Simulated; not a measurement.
**K3As (model cell, started as anti-ReO3 type): the cell at rest**

Task: relax K3As (model cell, started as anti-ReO3 type) tightly.

Main program and level: unnamed code; DFT PBEsol, scalar-relativistic, plane waves, PAW.

The structure was built from a prototype and need not be the compound's stable phase.

**1. The starting structure**

The structure is cubic, space group Pm-3m (No. 221). Conventional cell: a = 6.174 Å, b = 6.174 Å, c = 6.174 Å, α = 90.00°, β = 90.00°, γ = 90.00°. Nearest to As lie 6 K at 3.09 Å. Nearest to K lie 2 As at 3.09 Å. Farther neighbours are not listed.

**2. Probe on a coarse mesh**

First a cheap look: the gap decides the mesh and the occupations, the pressure tells how far the cell has to move.

File input.yaml:

```yaml
crystal:
  lattice:
    - [6.174, 0.0, 0.0]
    - [0.0, 6.174, 0.0]
    - [0.0, 0.0, 6.174]
  atoms:
    - { symbol: As, position: [0.0, 0.0, 0.0] }
    - { symbol: K, position: [0.5, 0.0, 0.0] }
    - { symbol: K, position: [0.0, 0.5, 0.0] }
    - { symbol: K, position: [0.0, 0.0, 0.5] }
kpoints:
  mp_grid: { grid: [4, 4, 4] }
hamiltonian:
  xc: pbesol
scf:
  occupations: { method: gaussian, width: 0.1 }
output:
  forces: true
  stress: true
  eigenvalues: true
```

The run is started by

```console
> dft run input.yaml --threads 4 --pin off --max-ram 7168MiB --backend cpu --events-out ev --progress --plain --runs-dir out
```

Numbers of over 12 decimals in the logs are rounded to 6 here.

What it wrote:

```text
Engine: dft, x86_64-unknown-linux-gnu
Pseudopotentials: kind: paw
Pseudopotential: As, paw, valence charge 15, recommended cutoff 420 eV (normal), As.paw
Pseudopotential: K, paw, valence charge 9, recommended cutoff 420 eV (normal), K.paw
Functional definition: PBEsol
  exchange = pbesol_x
  correlation = pbesol_c
Crystal: 4 atoms, lattice volume = 235.342 Å³
[...]
k-point 0: bands = [... 17 lower, -6.8123, 1.5092, 1.9067, 1.9067, 1.9067, 4.4125, 4.4125, 5.3868, ... 1 higher]
  k-point 1: bands = [... 17 lower, -6.7278, 1.1390, 1.8781, 1.8781, 2.1420, 4.0115, 4.6941, 5.1042, ... 1 higher]
  k-point 2: bands = [... 17 lower, -6.6406, 0.7975, 1.8499, 1.8499, 2.7957, 3.0706, 4.9459, 4.9459, ... 1 higher]
  k-point 9: bands = [... 17 lower, -6.3086, 0.9152, 0.9152, 0.9152, 3.5769, 3.9273, 3.9273, 3.9273, ... 1 higher]
[key lines of the parts left out:]
SCF converged after 7 iterations
Free energy (F): -9361.753315 eV
Fermi energy:    1.999775 eV
P = ⅓ Tr σ = 1.3062 GPa (13.062 kbar)
```

The job ended after 0.5 s (4 threads of AMD EPYC 9R45 (Zen 5), shared host; peak memory 0.55 GiB; 1.5 s of CPU time).

Numbers from this step:

| Property | Result |
| --- | --- |
| pressure | 1.306 GPa |
| volume per atom | 58.84 Å³ |
| gap on the k-mesh | 0 eV |

The coarse mesh shows no gap and a pressure of 1.3 GPa.

**3. Relaxation**

Harmonic phonons are second derivatives at a point where the forces vanish, and they are wanted at zero stress, so atoms and cell are relaxed first.

Changes to input.yaml since step 2:

```diff
@@ -11,3 +11,3 @@
 kpoints:
-  mp_grid: { grid: [4, 4, 4] }
+  mp_grid: { grid: [6, 6, 6] }
 hamiltonian:
@@ -20 +20,6 @@
   eigenvalues: true
+relax:
+  adjacent_minimum: "off"
+  f_tol: 0.005
+  max_steps: 80
+  cell: { stress_tol: 0.05 }
```

What it wrote:

```text
[...]
Crystal: 4 atoms, lattice volume = 235.342 Å³
Basis set: ecut = 420 eV, 4625 PW (Γ), exchange–correlation on 90×90×90 points (8 copies of the dense FFT grid, shifted against one another)
Bands: 26, of which v1, the nominal top of the filled ones, is band 21 counted from 1 (20 counted from 0)
Symmetry: 48 space group operations
[...]
k-points: 20 of 216
[...]
SCF iter   1: F=—  HF=-9361.783433 eV  |F-HF|=—  |Δ(HF+E_count)|=         —  Δρ=3.21e-3  dr2=9.71e-2  ethr=1.77e-3  ⟨swp⟩=7.2  Hψ=2603  notcnv=0
[...]
SCF iter   7: F=-9361.766969 eV  HF=-9361.766969 eV  |F-HF|=1.37e-8  |Δ(HF+E_count)|=   8.85e-7  Δρ=2.28e-6  dr2=1.71e-8  ethr=2.38e-10  ⟨swp⟩=6.5  Hψ=2136  notcnv=0
SCF 1 converged in 7 iterations: F = -9361.766969 eV  dr2 = 1.71e-8
[...]
relax step   1: F+E_penalty+E_count = -9361.76696948 eV  Δ(F+E_penalty+E_count) = +0.000e0 eV  max|allowed force component| = 9.499e-30 eV/Å  Δτ_max = 0.0000 Å  P = +1.280 GPa  Ω = 235.342 Å³  (7 SCF iters, dr2 threshold 1.00e-7 eV, accepted)
Crystal: 4 atoms, lattice volume = 248.067 Å³
Basis set: ecut = 420 eV, 4945 PW (Γ), exchange–correlation on 90×90×90 points (8 copies of the dense FFT grid, shifted against one another)
[...]
iter 1 solved again at ethr=1.22e-5 eV; its pass at ethr=3.10e-3 eV (dr2=5.14e-3 eV) is discarded
[...]
SCF iter   7: F=-9361.842725 eV  HF=-9361.842725 eV  |F-HF|=4.71e-8  |Δ(HF+E_count)|=   8.31e-7  Δρ=2.03e-6  dr2=1.90e-8  ethr=9.52e-10  ⟨swp⟩=6.4  Hψ=2087  notcnv=0
SCF 2 converged in 7 iterations: F = -9361.842725 eV  dr2 = 1.90e-8
relax step   2: F+E_penalty+E_count = -9361.84272496 eV  Δ(F+E_penalty+E_count) = -7.576e-2 eV  max|allowed force component| = 7.889e-31 eV/Å  Δτ_max = 0.0000 Å  P = +0.658 GPa  Ω = 248.067 Å³  energy of the carried Pulay correction = -1.749e-4 eV  (7 SCF iters, dr2 threshold 4.00e-7 eV, accepted)
Crystal: 4 atoms, lattice volume = 263.105 Å³
Basis set: ecut = 420 eV, 5137 PW (Γ), exchange–correlation on 90×90×90 points (8 copies of the dense FFT grid, shifted against one another)
[...]
SCF iter   7: F=-9361.876680 eV  HF=-9361.876680 eV  |F-HF|=8.08e-8  |Δ(HF+E_count)|=   9.40e-7  Δρ=2.30e-6  dr2=2.79e-8  ethr=9.52e-10  ⟨swp⟩=7.0  Hψ=2454  notcnv=0
SCF 3 converged in 7 iterations: F = -9361.876680 eV  dr2 = 2.79e-8
relax step   3: F+E_penalty+E_count = -9361.87668025 eV  Δ(F+E_penalty+E_count) = -3.396e-2 eV  max|allowed force component| = 6.486e-30 eV/Å  Δτ_max = 0.0000 Å  P = +0.097 GPa  Ω = 263.105 Å³  energy of the carried Pulay correction = -3.702e-4 eV  (7 SCF iters, dr2 threshold 4.00e-7 eV, accepted)
[...]
relax step   4: F+E_penalty+E_count = -9361.87756466 eV  Δ(F+E_penalty+E_count) = -8.844e-4 eV  max|allowed force component| = 3.911e-30 eV/Å  Δτ_max = 0.0000 Å  P = +0.002 GPa  Ω = 266.123 Å³  energy of the carried Pulay correction = -4.079e-4 eV  (6 SCF iters, dr2 threshold 2.33e-8 eV, accepted)
[...]
SCF iter   8: F=-9361.878295 eV  HF=-9361.878295 eV  |F-HF|=0.00e0  |Δ(HF+E_count)|=  7.28e-12  Δρ=2.46e-8  dr2=1.09e-11  ethr=1.00e-12  ⟨swp⟩=4.5  Hψ=1490  notcnv=0
SCF 5 converged in 8 iterations: F = -9361.878295 eV  dr2 = 1.09e-11
relax step   5: F+E_penalty+E_count = -9361.87829541 eV  Δ(F+E_penalty+E_count) = -7.307e-4 eV  max|allowed force component| = 4.704e-30 eV/Å  Δτ_max = 0.0000 Å  P = +0.007 GPa  Ω = 266.123 Å³  stress off target by 6.94e-3 GPa  SCF on the basis re-selected at this cell (its energy is not comparable with the rows above)  (8 SCF iters)
basis re-selected at this cell: Δ(F+E_penalty+E_count) = -7.307e-4 eV, ΔP = +0.005 GPa vs the last step (what re-selecting the basis moved, of the pressure what is left beyond the Pulay correction that the steps carried, after the strain that the cell walked since its last selection, with what the two solves' SCF thresholds leave and, on support functions, any second-order correction that the steps lacked; it is no m [...]
SCF converged after 8 iterations
Free energy (F): -9361.878295 eV
[...]
Internal energy: -9361.873472 eV  (E = F + TS)
E sigma→0 (E₀):  -9361.875883 eV
Entropy (-TS):   -0.004824 eV (-1.206 meV/atom)
Fermi energy:    1.418500 eV
[...]
--- Stress (GPa, compression-positive) ---
        0.006939      -0.000000       0.000000
       -0.000000       0.006939       0.000000
        0.000000       0.000000       0.006939
  P = ⅓ Tr σ = 0.0069 GPa (0.069 kbar)
--- Band table (eV; the first three rows and the last of 20) ---
  k-point 0: bands = [... 17 lower, -7.2424, 1.0540, 1.3062, 1.3062, 1.3062, 3.7972, 3.7972, 4.8629, ... 1 higher]
  k-point 1: bands = [... 17 lower, -7.2159, 0.8325, 1.2982, 1.2982, 1.4702, 3.6460, 3.9157, 4.6422, ... 1 higher]
  k-point 2: bands = [... 17 lower, -7.1619, 0.5086, 1.2823, 1.2823, 1.8189, 3.0755, 4.2367, 4.4188, ... 1 higher]
  k-point 19: bands = [... 17 lower, -6.9228, 0.5066, 0.5066, 0.5066, 3.1246, 3.2913, 3.2913, 3.2913, ... 1 higher]
--- Relaxed structure (4 steps of the walk, 4 accepted, 1 SCFs on fresh bases) ---
  F+E_penalty+E_count = -9361.87829541 eV   max|allowed force component| = 4.704e-30 eV/Å   (the final SCF, on the basis selected at the relaxed cell)
  cell:  # Å, volume = 266.1230 Å³
    - [6.432219, 0, 0]
    - [0, 6.432219, 0.0]
    - [0, 0.0, 6.432219]
  atoms:
    - { symbol: As, position: [0, 0, 0] }
    - { symbol: K, position: [0.5, 0, 0] }
    - { symbol: K, position: [0, 0.5, 0] }
    - { symbol: K, position: [0, 0, 0.5] }
```

Wall time 3.4 s (4 threads); peak memory 0.68 GiB; 12 s of CPU time.

The steps of the relaxation:

```tsv
step	energy less that of the first step (eV)	largest force component (eV/Å)	pressure (GPa)	volume (Å³)
1	0.0000	0.0000	1.28	235.34
2	-0.0758	0.0000	0.66	248.07
3	-0.1097	0.0000	0.10	263.10
4	-0.1106	0.0000	0.00	266.12
5*	-0.1113	0.0000	0.01	266.12
```

Relaxation steps marked * repeat the geometry before them on a plane-wave basis chosen anew for their cell, so energy and pressure can jump there.

Forces are held to the 48 operations that the run works with; a distortion that breaks them can't arise in this run.

```tsv
conventional cell, symmetrised	before	after	change
a (Å)	6.174	6.432	+4.2 %
b (Å)	6.174	6.432	+4.2 %
c (Å)	6.174	6.432	+4.2 %
volume (Å³/atom)	58.84	66.53	+13.1 %
```

The relaxed structure:

```xyz
4
Lattice="6.4322 0.0000 0.0000 0.0000 6.4322 0.0000 0.0000 0.0000 6.4322" Properties=species:S:1:pos:R:3 pbc="T T T"
As    0.0000    0.0000    0.0000
K     3.2161    0.0000    0.0000
K     0.0000    3.2161    0.0000
K     0.0000    0.0000    3.2161
```

This step gave:

- pressure: 0.006939 GPa
- volume per atom: 66.53 Å³

In this step the volume went from 58.84 to 66.53 Å³/atom.

**4. Bringing the structure to rest**

The relaxation is repeated from its end on the same settings, as a check that it has come to rest.

input.yaml, the sections that differ from step 3:

```yaml
crystal:
  lattice:
    - [6.4322185243, 0.0, 0.0]
    - [0.0, 6.4322185243, 0.0]
    - [0.0, 0.0, 6.4322185243]
  atoms:
    - { symbol: As, position: [0.0, 0.0, 0.0] }
    - { symbol: K, position: [0.5, 0.0, 0.0] }
    - { symbol: K, position: [0.0, 0.5, 0.0] }
    - { symbol: K, position: [0.0, 0.0, 0.5] }
output:
  forces: true
  stress: true
  eigenvalues: true
  write_density: true
  write_potential: true
  elf: true
  volumetric_format: npy
# kpoints, hamiltonian, scf, relax: as in step 3
```

What it wrote:

```text
[...]
Crystal: 4 atoms, lattice volume = 266.123 Å³
Basis set: ecut = 420 eV, 5185 PW (Γ), exchange–correlation on 90×90×90 points (8 copies of the dense FFT grid, shifted against one another)
Bands: 26, of which v1, the nominal top of the filled ones, is band 21 counted from 1 (20 counted from 0)
Symmetry: 48 space group operations
[...]
k-points: 20 of 216
[...]
--- Relaxed structure (1 steps of the walk, 1 accepted, 1 SCFs on fresh bases) ---
[...]
cell:  # Å, volume = 266.1230 Å³
    - [6.4322185243, 0.0, 0.0]
    - [0.0, 6.4322185243, 0.0]
    - [0.0, 0.0, 6.4322185243]
  atoms:
    - { symbol: As, position: [0.0, 0.0, 0.0] }
    - { symbol: K, position: [0.5, 0.0, 0.0] }
    - { symbol: K, position: [0.0, 0.5, 0.0] }
    - { symbol: K, position: [0.0, 0.0, 0.5] }
[key lines of the parts left out:]
SCF converged after 5 iterations
Free energy (F): -9361.878295 eV
Fermi energy:    1.418500 eV
P = ⅓ Tr σ = 0.0069 GPa (0.069 kbar)
```

Run time: 1.6 s. Hardware: 4 threads; peak memory 0.68 GiB; 5.3 s of CPU time.

Little changed from the start: no atom moved by 0.005 Å and no cell edge by 0.1 %.

ELF in the ac plane at fractional y = 0.000, with atoms of As and K within 0.2 Å of it. It is the smooth field of the valence electrons, not physical close to the nuclei.

Ten even steps from '_' (0.01) to '@' (0.87), each cell a mean:
```
::==##%%==__++@@@@%%@@@@::..**%%**--
**##%%%%++__--%%@@@@@@**..::##%%##**
##%%%%%%++....==##%%**::__::##%%%%%%
****##**++..____::::..____--**####**
....::----::____________..----::::..
::..______..____________....____..::
@@%%++..______________________::**@@
@@@@%%==____________________..**@@@@
##@@@@**..__________________::%%@@%%
%%@@@@++____________________::##@@@@
@@@@##::______________________==%%@@
**==::________________________..--++
______..::::____________..::....____
====++++++::______..______--++++++==
##%%%%##++..__::++**==..__--**%%%%%%
####%%%%++__::##@@@@%%++__::##%%%%##
--++##%%==__==@@@@@@@@%%....**%%##==
::--####==__**@@%%##@@@@::..**##**::
```
Columns run along a (6.4 Å), rows up along c (6.4 Å). Atoms in or near the plane, at fractional coordinates: As at (0.00, 0.00), K at (0.50, 0.00), K at (0.00, 0.50).

Valence density in the ac plane at fractional y = 0.000, with atoms of As and K within 0.2 Å of it. It is the smooth field of the valence electrons, not physical close to the nuclei.

Ten steps, logarithmic in the rise over the least value, from '0' (0 e/Å³) to '9' (27 e/Å³), each cell a mean:
```
963100245553101248
532100124432000124
211000012210000112
110000000000000001
000000000000000000
100000000000000001
321000000000000023
542000000000000135
653100000000000245
553100000000000245
432000000000000124
210000000000000012
000000000000000000
000000000000000000
111000001100000011
321100023321000123
752100135542001136
973100245653101259
```
Columns run along a (6.4 Å), rows up along c (6.4 Å). Atoms in or near the plane, at fractional coordinates: As at (0.00, 0.00), K at (0.50, 0.00), K at (0.00, 0.50).

Electrostatic potential energy in the ac plane at fractional y = 0.000, with atoms of As and K within 0.2 Å of it. With pseudopotentials it is smooth inside the atoms' cores, unlike the true potential.

Values in eV, 10 rows by 16 columns, each cell a mean:
```
 -1  -9  -6   3   3  -1 -17 -35 -38 -28  -7   2   4   0 -12  -4
 -5  -1   3   5   4   2  -1  -5  -7  -3   1   3   5   5   1  -4
  3   3   4   4   4   3   3   2   2   2   3   4   4   4   4   3
-15  -8  -1   2   3   3   3   3   3   3   3   3   3   1  -4 -13
-42 -35 -10   0   2   3   3   3   3   3   3   3   1  -3 -23 -41
-38 -28  -8   0   2   3   3   3   3   3   3   3   2  -2 -18 -36
 -6  -2   1   3   3   3   3   3   3   3   3   3   3   2   0  -4
  3   4   5   5   4   3   2   1   1   2   3   4   5   5   4   3
 -9  -6   1   5   4   1  -4 -13 -16  -9  -1   3   5   4  -2  -8
  4  -6  -9   3   3  -2 -23 -40 -42 -34 -10   1   4  -1 -12   2
```
Columns run along a (6.4 Å; values clipped at the 3rd and 97th percentile), rows up along c (6.4 Å). Atoms in or near the plane, at fractional coordinates: As at (0.00, 0.00), K at (0.50, 0.00), K at (0.00, 0.50).

In this step the volume went from 66.53 to 66.53 Å³/atom.

**5. Relaxing to small forces for the phonons**

Phonons need a cell at rest on their own settings, so the relaxation is repeated with tight tolerances on forces and stress on the k mesh and occupations of the first response run.

input.yaml, the sections that differ from step 4:

```yaml
scf:
  occupations: { method: methfessel_paxton, width: 0.15 }
output:
  forces: true
  stress: true
  eigenvalues: true
relax:
  adjacent_minimum: "off"
  f_tol: 0.001
  max_steps: 60
  cell: { stress_tol: 0.01 }
# crystal, kpoints, hamiltonian: as in step 4
```

What it wrote:

```text
[...]
Crystal: 4 atoms, lattice volume = 266.123 Å³
Basis set: ecut = 420 eV, 5185 PW (Γ), exchange–correlation on 90×90×90 points (8 copies of the dense FFT grid, shifted against one another)
Bands: 26, of which v1, the nominal top of the filled ones, is band 21 counted from 1 (20 counted from 0)
Symmetry: 48 space group operations
[...]
k-points: 20 of 216
[...]
--- Relaxed structure (1 steps of the walk, 1 accepted, 1 SCFs on fresh bases) ---
[...]
cell:  # Å, volume = 266.1230 Å³
    - [6.4322185243, 0.0, 0.0]
    - [0.0, 6.4322185243, 0.0]
    - [0.0, 0.0, 6.4322185243]
  atoms:
    - { symbol: As, position: [0.0, 0.0, 0.0] }
    - { symbol: K, position: [0.5, 0.0, 0.0] }
    - { symbol: K, position: [0.0, 0.5, 0.0] }
    - { symbol: K, position: [0.0, 0.0, 0.5] }
[key lines of the parts left out:]
SCF converged after 5 iterations
Free energy (F): -9361.872645 eV
Fermi energy:    1.394270 eV
P = ⅓ Tr σ = 0.0063 GPa (0.063 kbar)
```

Run time: 1.6 s. Hardware: 4 threads; peak memory 0.67 GiB; 5.4 s of CPU time.

Little changed from the start: no atom moved by 0.005 Å and no cell edge by 0.1 %.

Numbers from this step:

```yaml
pressure: 0.006254 GPa
```

The forces vanish by symmetry and the pressure is 0.006 GPa, within the tolerances set. The cell now holds 66.53 Å³/atom.

**6. Results**

| Item | Value |
| --- | --- |
| space group after relaxation (within 0.01 Å) | Pm-3m |
| lattice constant a | 6.432 Å |
| lattice constant b | 6.432 Å |
| lattice constant c | 6.432 Å |
| volume per atom | 66.5 Å³ |

The forces vanish by symmetry and the pressure is 0.006 GPa, within the tolerances set. The cell now holds 66.53 Å³/atom. The relaxation keeps the symmetry of its start, so it says nothing on stability against lower symmetry. The starting cell was built on a prototype and not taken from a measurement, so the phase need not exist.

[Logs are printed without paths, hosts, clocks, repeated set-up lines and the standing remarks that a program may print on its own settings, such as how far it seeks lower states.]

[Hosts, paths, dates, database ids (printed as entryN), source tags and the programs' standing remarks are cut or masked in the printed files.]
